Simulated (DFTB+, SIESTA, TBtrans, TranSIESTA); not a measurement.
# 1,4-benzenediamine between two C chains: electron transport, part 2 of 3

Aim: how much does the transmission of 1,4-benzenediamine between two C chains hang on the level of theory? The current runs along the third cell vector; the first and last atoms are layers of the leads.

SIESTA 5.4.2, TranSIESTA 5.4.2, TBtrans 5.4.2, DFTB+ 25.1 with libNEGF and DFTB+ 25.1; PBE, numerical atomic orbitals (DZP), PseudoDojo norm-conserving files converted to PSML; other levels are named step by step (the session's first sound run).

So far, conductance (G₀): step 4 (T(E) at 0 V, case PBE, DZP) 0.335; step 6 (case basis SZ) 0.281. Also open channels of the lead: step 4 2.00; step 6 2.00.

## (8) T(E) at 0 V, case DFTB, mio

Changed here: DFTB, mio. A cheaper Hamiltonian on the same geometry shows what the approximation costs. The hoppings are cut so that a layer touches its neighbours alone. The energy range is centred on the contact run's Fermi level.

dftb_in.hsd reads:

```
Geometry = GenFormat {
  <<< "geo.gen"
}
Transport {
  Device {
    AtomRange = 1 32
    FirstLayerAtoms = 1 7 27
  }
  Contact {
    Id = "source"
    AtomRange = 33 44
    Potential [eV] = 0
    Temperature [K] = 300
  }
  Contact {
    Id = "drain"
    AtomRange = 45 56
    Potential [eV] = 0
    Temperature [K] = 300
  }
  Task = UploadContacts {}
}
Hamiltonian = DFTB {
  SCC = Yes
  SccTolerance = 1e-05
  MaxSccIterations = 250
  Mixer = Broyden {
    MixingParameter = 0.05
  }
  SlaterKosterFiles = Type2FileNames {
    Prefix = "skf/"
    Separator = "-"
    Suffix = ".skf"
  }
  MaxAngularMomentum {
    C = "p"
    H = "s"
    N = "p"
  }
  TruncateSKRange = {
    SKMaxDistance [Angstrom] = 5.76
    HardCutoff = Yes
  }
  Filling = Fermi {
    Temperature [K] = 300
  }
  Electrostatics = Poisson {
    PoissonBox [Angstrom] = 18.30 16.48 26.96
    MinimalGrid [Angstrom] = 0.5 0.5 0.5
    PoissonAccuracy = 1e-6
    SavePotential = Yes
  }
  Solver = GreensFunction {
    Delta = 1e-05
    ContourPoints = 20 20
    LowestEnergy [eV] = -40.0
    RealAxisStep [eV] = 0.02
    EnclosedPoles = 3
  }
}
Analysis {
  TunnelingAndDos {
    EnergyRange [eV] = -6.9659 -2.9659
    EnergyStep [eV] = 0.025
    Delta = 1e-05
    Region {
      Atoms = 7:26
      Label = "channel"
    }
  }
}
ParserOptions {
  ParserVersion = 14
}
```

geo.gen reads:

```
56 C
  C H N
   1 1     5.398854     4.500000     0.640000
   2 1     5.398854     4.500000     1.920000
   3 1     5.398854     4.500000     3.200000
   4 1     5.398854     4.500000     4.480000
   5 1     5.398854     4.500000     5.760000
   6 1     5.398854     4.500000     7.040000
   7 1     5.398854     4.500000     8.320000
   8 1     5.398854     4.500000     9.600000
   9 2     4.555805     3.260964    10.468643
  10 2     6.241898     3.260961    10.468644
  11 3     5.398852     3.731379    10.782083
  12 1     5.398853     4.034995    12.147967
  13 2     7.547705     4.151060    12.306196
  14 2     3.250000     4.151062    12.306197
  15 1     6.597740     4.290317    12.814317
  16 1     4.199966     4.290319    12.814318
  17 1     6.597741     4.709682    14.149591
  18 1     4.199967     4.709684    14.149591
  19 2     7.547706     4.848942    14.657711
  20 2     3.250002     4.848942    14.657713
  21 1     5.398854     4.965006    14.815942
  22 3     5.398855     5.268621    16.181826
  23 2     6.241902     5.739037    16.495266
  24 2     4.555809     5.739039    16.495266
  25 1     5.398854     4.500000    17.363909
  26 1     5.398854     4.500000    18.643909
  27 1     5.398854     4.500000    19.923909
  28 1     5.398854     4.500000    21.203909
  29 1     5.398854     4.500000    22.483909
  30 1     5.398854     4.500000    23.763909
  31 1     5.398854     4.500000    25.043909
  32 1     5.398854     4.500000    26.323909
  33 1     5.398854     4.500000    -7.040000
  34 1     5.398854     4.500000    -5.760000
  35 1     5.398854     4.500000    -4.480000
  36 1     5.398854     4.500000    -3.200000
  37 1     5.398854     4.500000    -1.920000
  38 1     5.398854     4.500000    -0.640000
  39 1     5.398854     4.500000   -14.720000
  40 1     5.398854     4.500000   -13.440000
  41 1     5.398854     4.500000   -12.160000
  42 1     5.398854     4.500000   -10.880000
  43 1     5.398854     4.500000    -9.600000
  44 1     5.398854     4.500000    -8.320000
  45 1     5.398854     4.500000    27.603909
  46 1     5.398854     4.500000    28.883909
  47 1     5.398854     4.500000    30.163909
  48 1     5.398854     4.500000    31.443909
  49 1     5.398854     4.500000    32.723909
  50 1     5.398854     4.500000    34.003909
  51 1     5.398854     4.500000    35.283909
  52 1     5.398854     4.500000    36.563909
  53 1     5.398854     4.500000    37.843909
  54 1     5.398854     4.500000    39.123909
  55 1     5.398854     4.500000    40.403909
  56 1     5.398854     4.500000    41.683909
```

Launch:

```sh
> OMP_NUM_THREADS=1 dftb+ > mio11.v0.out
```

One spin. Table of transmission by energy, zero at the Fermi level:

energy (eV), log10 transmission and a bar from the least value:
```
   -2.000       -3.0 
   -1.900       -3.0 
   -1.800       -2.9 #
   -1.700       -2.9 #
   -1.600       -2.9 #
   -1.500       -2.8 ##
   -1.400       -2.8 ##
   -1.300       -2.7 ###
   -1.200       -2.7 ###
   -1.100       -2.6 ####
   -1.000       -2.5 #####
   -0.900       -2.4 ######
   -0.800       -2.3 #######
   -0.700       -2.2 ########
   -0.600       -2.1 #########
   -0.500       -2.0 ##########
   -0.400       -1.8 ############
   -0.300       -1.6 ##############
   -0.200       -1.4 ################
   -0.100       -1.1 ###################
    0.000       -0.6 ########################
    0.100       -0.1 #############################
    0.125        0.0 ##############################
    0.200       -0.3 ###########################
    0.300       -0.8 ######################
    0.400       -1.1 ###################
    0.500       -1.4 ################
    0.600       -1.5 ###############
    0.700       -1.7 #############
    0.800       -1.8 ############
    0.900       -1.9 ###########
    1.000       -2.0 ##########
    1.100       -2.1 #########
    1.200       -2.1 #########
    1.300       -2.2 ########
    1.400       -2.2 ########
    1.500       -2.2 #######
    1.600       -2.3 #######
    1.700       -2.3 #######
    1.800       -2.3 #######
    1.900       -2.3 #######
    2.000       -2.3 #######
```

The conductance is 0.282 G0, 16 % under that of the case PBE, DZP. That is a thermal mean; T at the Fermi level itself gives 0.236 G0. The thermopower is negative, since T(E) rises through the Fermi level.

## (9) Transmission at zero bias, case DFTB without charge response

This step: DFTB with the cp2k-nonscc Slater-Koster set, no charge response, Green functions (DFTB+ 25.1 with libNEGF).

Changed here: DFTB without charge response. A cheaper Hamiltonian on the same geometry shows what the approximation costs. The hoppings are cut so that a layer touches its neighbours alone. The energy range is centred on the contact run's Fermi level.

dftb_in.hsd reads:

```
Geometry = GenFormat {
  <<< "geo.gen"
}
Transport {
  Device {
    AtomRange = 1 32
    FirstLayerAtoms = 1 7 27
  }
  Contact {
    Id = "source"
    AtomRange = 33 44
    Potential [eV] = 0
    Temperature [K] = 300
  }
  Contact {
    Id = "drain"
    AtomRange = 45 56
    Potential [eV] = 0
    Temperature [K] = 300
  }
  Task = UploadContacts {}
}
Hamiltonian = DFTB {
  SCC = No
  SlaterKosterFiles = Type2FileNames {
    Prefix = "skf/"
    Separator = "-"
    Suffix = ".skf"
  }
  MaxAngularMomentum {
    C = "p"
    H = "s"
    N = "p"
  }
  PolynomialRepulsive = SetForAll { Yes }
  TruncateSKRange = {
    SKMaxDistance [Angstrom] = 5.76
    HardCutoff = Yes
  }
  Filling = Fermi {
    Temperature [K] = 300
  }
  Solver = TransportOnly {}
}
Analysis {
  TunnelingAndDos {
    EnergyRange [eV] = -7.0591 -3.0591
    EnergyStep [eV] = 0.025
    Delta = 1e-05
    Region {
      Atoms = 7:26
      Label = "channel"
    }
  }
}
ParserOptions {
  ParserVersion = 14
}
```

geo.gen is that of step 8.

Launch:

```sh
> OMP_NUM_THREADS=1 dftb+ > cp2knonscc.v0.out
```

One spin. Transmission against energy, zero at the Fermi level:

```csv
energy (eV),transmission
-2.000,0.271
-1.900,0.0862
-1.800,0.0413
-1.700,0.0244
-1.600,0.0163
-1.500,0.0118
-1.400,0.00902
-1.300,0.00719
-1.200,0.00592
-1.100,0.00501
-1.000,0.00432
-0.900,0.00381
-0.800,0.00340
-0.700,0.00309
-0.600,0.00283
-0.500,0.00263
-0.400,0.00247
-0.300,0.00234
-0.200,0.00224
-0.100,0.00216
0.000,0.00210
0.100,0.00206
0.200,0.00204
0.300,0.00203
0.400,0.00204
0.500,0.00207
0.600,0.00211
0.700,0.00216
0.800,0.00224
0.900,0.00234
1.000,0.00246
1.100,0.00261
1.200,0.00279
1.300,0.00301
1.400,0.00328
1.500,0.00361
1.600,0.00402
1.700,0.00453
1.800,0.00518
1.900,0.00600
2.000,0.00707
```

The conductance is 0.00211 G0, 0.0063 times that of the case PBE, DZP. The thermopower is positive, since T(E) falls through the Fermi level.

## (10) The junction as a periodic cell, case GFN1-xTB

This step: GFN1-xTB Hamiltonian of the periodic cell between leads' self-energies (DFTB+ 25.1).

Changed here: GFN1-xTB. A cheaper Hamiltonian on the same geometry shows what the approximation costs. The periodic cell gives self-consistent charges, from which the Hamiltonian is then written out; one principal layer of the lead was run in the same way.

dftb_in.hsd reads:

```
Geometry = GenFormat {
  <<< "geo.gen"
}
Hamiltonian = xTB {
  Method = "GFN1-xTB"
  SccTolerance = 1e-06
  MaxSccIterations = 300
  Mixer = Broyden {
    MixingParameter = 0.1
  }
  Filling = Fermi {
    Temperature [K] = 300
  }
  KPointsAndWeights = SupercellFolding {
    1 0 0
    0 1 0
    0 0 2
    0.0 0.0 0.0
  }
}
Options {
  WriteChargesAsText = Yes
}
Analysis {
  MullikenAnalysis = Yes
  PrintForces = Yes
}
ParserOptions {
  ParserVersion = 14
}
```

geo.gen reads:

```
32 S
  C H N
   1 1     5.398854     4.500000     0.640000
   2 1     5.398854     4.500000     1.920000
   3 1     5.398854     4.500000     3.200000
   4 1     5.398854     4.500000     4.480000
   5 1     5.398854     4.500000     5.760000
   6 1     5.398854     4.500000     7.040000
   7 1     5.398854     4.500000     8.320000
   8 1     5.398854     4.500000     9.600000
   9 2     4.555805     3.260964    10.468643
  10 2     6.241898     3.260961    10.468644
  11 3     5.398852     3.731379    10.782083
  12 1     5.398853     4.034995    12.147967
  13 2     7.547705     4.151060    12.306196
  14 2     3.250000     4.151062    12.306197
  15 1     6.597740     4.290317    12.814317
  16 1     4.199966     4.290319    12.814318
  17 1     6.597741     4.709682    14.149591
  18 1     4.199967     4.709684    14.149591
  19 2     7.547706     4.848942    14.657711
  20 2     3.250002     4.848942    14.657713
  21 1     5.398854     4.965006    14.815942
  22 3     5.398855     5.268621    16.181826
  23 2     6.241902     5.739037    16.495266
  24 2     4.555809     5.739039    16.495266
  25 1     5.398854     4.500000    17.363909
  26 1     5.398854     4.500000    18.643909
  27 1     5.398854     4.500000    19.923909
  28 1     5.398854     4.500000    21.203909
  29 1     5.398854     4.500000    22.483909
  30 1     5.398854     4.500000    23.763909
  31 1     5.398854     4.500000    25.043909
  32 1     5.398854     4.500000    26.323909
  0.0 0.0 0.0
  10.797708 0.000000 0.000000
  0.000000 9.000000 0.000000
  0.000000 0.000000 26.963909
```

Launch:

```sh
> OMP_NUM_THREADS=1 dftb+ > dftb.out
```

This step gave:

| Item | Value |
| --- | --- |
| Fermi energy | -8.701 eV |

## (11) T(E) at 0 V, case GFN1-xTB

run.py reads:

```python
import json, re
import numpy as np
from numpy.linalg import inv, eigh, eigvalsh

Ha = 27.211386
n_lead, slices = 6, [0, 6, 26]      # atoms of a principal layer; first atom of each slice of the device
order = list(range(32))      # atoms of the device by height
energies = np.arange(-2.0125, 2.0125 + 1e-9, 0.025)
eta, temperature, mesh, align = 0.0001, 300, (1, 1), True


def read(path):
    """Blocks (atom, neighbour, cell, matrix) of hamreal1.dat or overreal.dat."""
    words = re.sub(r'#.*', '', open(path).read()).split()
    n = int(words[0])
    norb = [int(w) for w in words[3:1 + 3 * n:3]]
    blocks, i = [], 1 + 3 * n
    while i < len(words):
        a, b, cell = int(words[i]) - 1, int(words[i + 2]) - 1, [int(w) for w in words[i + 3:i + 6]]
        m = np.array(words[i + 6:i + 6 + norb[a] * norb[b]], float).reshape(norb[a], norb[b])
        blocks.append((a, b, cell, m))
        i += 6 + m.size
    return np.r_[0, np.cumsum(norb)], blocks


def matrix(data, k, R):
    """The block between cell 0 and cell R along the current, at wave vector k across it."""
    at, blocks = data
    M = np.zeros((at[-1], at[-1]), complex)
    for a, b, c, m in blocks:
        phase = np.exp(2j * np.pi * (k[0] * c[0] + k[1] * c[1]))
        if c[2] == R:
            M[at[a]:at[a + 1], at[b]:at[b + 1]] += m * phase
        if c[2] == -R and a != b:      # a pair of unlike atoms is listed once
            M[at[b]:at[b + 1], at[a]:at[a + 1]] += m.T * phase.conjugate()
    return M


def fermi_level(folder):
    return float(re.search(r'Fermi level:.*H +(\S+) eV', open(folder + '/detailed.out').read())[1])


def surface(a0, a1):
    es, e, a, b = a0.copy(), a0.copy(), a1[0].copy(), a1[1].copy()
    for _ in range(200):
        g = inv(e)
        ag, bg = a @ g, b @ g
        es, e = es - ag @ b, e - ag @ b - bg @ a
        a, b = -ag @ a, -bg @ b
        if abs(a).max() < 1e-11:
            break
    return inv(es)


files = {f: [read(f'{f}/{x}') for x in ('hamreal1.dat', 'overreal.dat')] for f in ('lead', 'device')}
fermi = fermi_level('device')
at = files['device'][0][0]
cut = [np.concatenate([np.arange(at[a], at[a + 1]) for a in order[i:j]]) for i, j in zip(slices, slices[1:] + [len(order)])]
points = [(i, j) for i in range(mesh[0]) for j in range(mesh[1]) if (i, j) <= (-i % mesh[0], -j % mesh[1])]
weights = [(1 if (i, j) == (-i % mesh[0], -j % mesh[1]) else 2) / (mesh[0] * mesh[1]) for i, j in points]
T, N, top, tail, dropped = np.zeros(len(energies)), np.zeros(len(energies)), np.zeros((3, len(energies))), 0.0, 0.0
for (i, j), w in zip(points, weights):
    k = (i / mesh[0], j / mesh[1])
    H, S = Ha * matrix(files['device'][0], k, 0), matrix(files['device'][1], k, 0)
    (H0, H1, H2), (S0, S1) = [Ha * matrix(files['lead'][0], k, R) for R in range(3)], [matrix(files['lead'][1], k, R) for R in range(2)]
    n = len(H0)
    shift = np.mean(np.diag(H)[:n] - np.diag(H0)).real if align else fermi - fermi_level('lead')
    H0, H1, zero = H0 + shift * S0, H1 + shift * S1, fermi_level('lead') + shift
    tail = max(tail, abs(H2).max())
    dropped = max([dropped] + [abs(H[np.ix_(a, b)]).max() for a, b in zip(cut, cut[2:])])
    for m, e in enumerate(energies):
        z = zero + e + 1j * eta
        a0, up, down = z * S0 - H0, z * S1 - H1, z * S1.conj().T - H1.conj().T
        sl, sr = down @ surface(a0, (down, up)) @ up, up @ surface(a0, (up, down)) @ down
        gl, gr = 1j * (sl - sl.conj().T), 1j * (sr - sr.conj().T)
        A = (zero + e) * S - H
        g = g1 = inv(A[np.ix_(cut[0], cut[0])] - sl)
        for a, b in zip(cut, cut[1:]):
            v = A[np.ix_(a, b)]
            g = inv(A[np.ix_(b, b)] - v.conj().T @ g @ v - (sr if b is cut[-1] else 0))
            g1 = -g1 @ v @ g
        x, u = eigh(gl)
        root = u * np.sqrt(x.clip(0))
        t = eigvalsh(root.conj().T @ g1 @ gr @ g1.conj().T @ root)[::-1].clip(0)
        bulk = inv(a0 - sl - sr)
        T[m] += w * t.sum()
        N[m] += w * np.trace(gl @ bulk @ gr @ bulk.conj().T).real
        top[:, m] += w * t[:3]

print(f'orbitals: device {at[-1]}, principal layer {n}; slices {len(cut)}; k points {len(points)}')
print(f'Fermi level of the device cell {fermi:.4f} eV; shift of the lead {shift:.4f} eV; zero of energy (Fermi level of the lead) {zero:.4f} eV')
print(f'largest element left out: past the next layer of the lead {tail:.1e} eV, between slices {dropped:.1e} eV')
print('  E-E_F (eV)   T (one spin)   channels   three largest eigenchannels')
for row in zip(energies, T, N, *top):
    print('%10.3f  %12.4e  %9.4f  %10.3e %10.3e %10.3e' % row)
kT = 8.617333e-5 * temperature
fine = np.linspace(energies[0], energies[-1], 6001)
y = np.exp(np.interp(fine, energies, np.log(T + 1e-30)))
f = 1 / (1 + np.exp(np.clip(fine / kT, -200, 200)))
G = np.trapezoid(y * f * (1 - f) / kT, fine)
seebeck = -np.trapezoid(y * f * (1 - f) / kT * fine, fine) / (G * temperature) * 1e6
print(f'conductance at {temperature} K: {G:.5g} G0 a cell; thermopower {seebeck:.4g} uV/K')
json.dump(dict(E=energies.tolist(), T=T.tolist(), N=N.tolist(), top=top.tolist(), G=G, seebeck=seebeck, tail=tail, dropped=dropped,
               shift=shift, orbitals=int(at[-1]), lead=n), open('result.json', 'w'))
```

device/dftb_in.hsd, as its differences from dftb_in.hsd of step 10:

```diff
@@ -19,9 +19,7 @@
   }
+  ReadInitialCharges = Yes
 }
 Options {
-  WriteChargesAsText = Yes
-}
-Analysis {
-  MullikenAnalysis = Yes
-  PrintForces = Yes
+  ReadChargesAsText = Yes
+  WriteRealHS = Yes
 }
```

Launch:

```sh
> (cd lead && OMP_NUM_THREADS=1 dftb+ > dump.out)
> (cd device && OMP_NUM_THREADS=1 dftb+ > dump.out)
> OMP_NUM_THREADS=1 python run.py
```

One spin. Table of transmission by energy, zero at the Fermi level:

```csv
energy (eV),transmission
-1.988,5.6e-4
-1.913,5.8e-4
-1.812,6.0e-4
-1.712,6.4e-4
-1.613,6.9e-4
-1.512,7.7e-4
-1.413,8.6e-4
-1.312,9.9e-4
-1.212,0.00116
-1.113,0.00137
-1.012,0.00166
-0.912,0.00205
-0.812,0.00258
-0.713,0.00330
-0.613,0.00432
-0.512,0.00580
-0.412,0.00803
-0.312,0.0116
-0.212,0.0175
-0.113,0.0286
-0.013,0.0521
0.113,0.142
0.212,0.443
0.312,0.985
0.412,0.380
0.512,0.154
0.613,0.0832
0.713,0.0534
0.812,0.0381
0.912,0.0293
0.988,0.0250
1.113,0.0201
1.212,0.0175
1.288,0.0160
1.413,0.0143
1.488,0.0135
1.613,0.0126
1.712,0.0121
1.788,0.0119
1.913,0.0117
1.988,0.0117
```

The conductance is 0.0615 G0, 0.18 times that of the case PBE, DZP. At the Fermi level one eigenchannel carries it, with T = 0.057. The thermopower is negative, since T(E) rises through the Fermi level. By hand: Mott's formula S = −(π²k²T/3e) d ln T/dE has the factor 7.33 µV/K × eV at 300 K; T(−0.05 eV) = 0.04113 and T(+0.05 eV) = 0.08266 give a slope of 6.98 per eV and S ≈ -51.2 µV/K, against -57.6 from the full integral. After the lead is lined up with the cell's end layer, its Fermi level lies 0.24 eV from the cell's own, so the levels' place against the Fermi level is uncertain by about as much.

The transmission at the Fermi level comes to 0.0570.

## (12) The junction as a periodic cell, case GFN2-xTB

This step: GFN2-xTB Hamiltonian of the periodic cell between leads' self-energies (DFTB+ 25.1).

Changed here: GFN2-xTB. A cheaper Hamiltonian on the same geometry shows what the approximation costs.

Changes to dftb_in.hsd since step 10:

```diff
@@ -4,3 +4,3 @@
 Hamiltonian = xTB {
-  Method = "GFN1-xTB"
+  Method = "GFN2-xTB"
   SccTolerance = 1e-06
```

geo.gen is that of step 10.

Launch:

```sh
> OMP_NUM_THREADS=1 dftb+ > dftb.out
```

Numbers from this step:

| Quantity | Value |
| --- | --- |
| Fermi energy | -7.613 eV |

## (13) Transmission at zero bias, case GFN2-xTB

run.py is that of step 11.

Changes to device/dftb_in.hsd since step 11:

```diff
@@ -4,3 +4,3 @@
 Hamiltonian = xTB {
-  Method = "GFN1-xTB"
+  Method = "GFN2-xTB"
   SccTolerance = 1e-06
```

Launch:

```sh
> (cd lead && OMP_NUM_THREADS=1 dftb+ > dump.out)
> (cd device && OMP_NUM_THREADS=1 dftb+ > dump.out)
> OMP_NUM_THREADS=1 python run.py
```

(Continued in part 3 of 3.)

[Logs are printed without paths, hosts, clocks, repeated set-up lines and the standing remarks that a program may print on its own settings, such as how far it seeks lower states.]

[Hosts, paths, dates, database ids (printed as entryN), source tags and the programs' standing remarks are cut or masked in the printed files.]
